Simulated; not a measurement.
Records of electronic-structure calculations.

```
! title: 1T-VS2 bilayer (AA) in a perpendicular field
! method: plane-wave DFT, PBE-D3(BJ), built-in PAW (and 2 further levels or steps)
! program: unnamed code
! settings of one run: cutoff 420 eV, 18×18×1 k-mesh, smearing width 0.02585 eV, 2 layers, stack 1T-VS2 bilayer (AA)
! cost: 11 runs, 2.3 min in all on 4 threads of Intel Xeon 6975P-C (Granite Rapids), shared host (the runs of this entry)
! notes: The program’s warnings: xc potential rough in thin density. The first relaxation ran with spin and lost its moment, and the later runs have none; other magnetic states were not tried.
! gap without field: none
! work function, upper face: 5.51 eV
! equivalent conductor thickness, atoms held: 10.6 Å
! equivalent conductor thickness, atoms relaxed: 10.6 Å
CELL_PARAMETERS angstrom
3.13634 0.00000 0.00000
-1.56817 2.71615 0.00000
0.00000 0.00000 26.59845
ATOMIC_POSITIONS crystal
S 0.66667 0.33333 0.33837
V 0.00000 0.00000 0.39431
S 0.33333 0.66667 0.44922
S 0.66667 0.33333 0.55078
V 0.00000 0.00000 0.60569
S 0.33333 0.66667 0.66163
```

[Logs are printed without paths, hosts, clocks, repeated set-up lines and the standing remarks that a program may print on its own settings, such as how far it seeks lower states.]

[Hosts, paths, dates, database ids (printed as entryN), source tags and the programs' standing remarks are cut or masked in the printed files.]

[Maps of the electrostatic potential energy from the program leave out the sawtooth potential of an applied field or a dipole correction, so their vacuum need not be flat; planar profiles and work functions include it.]
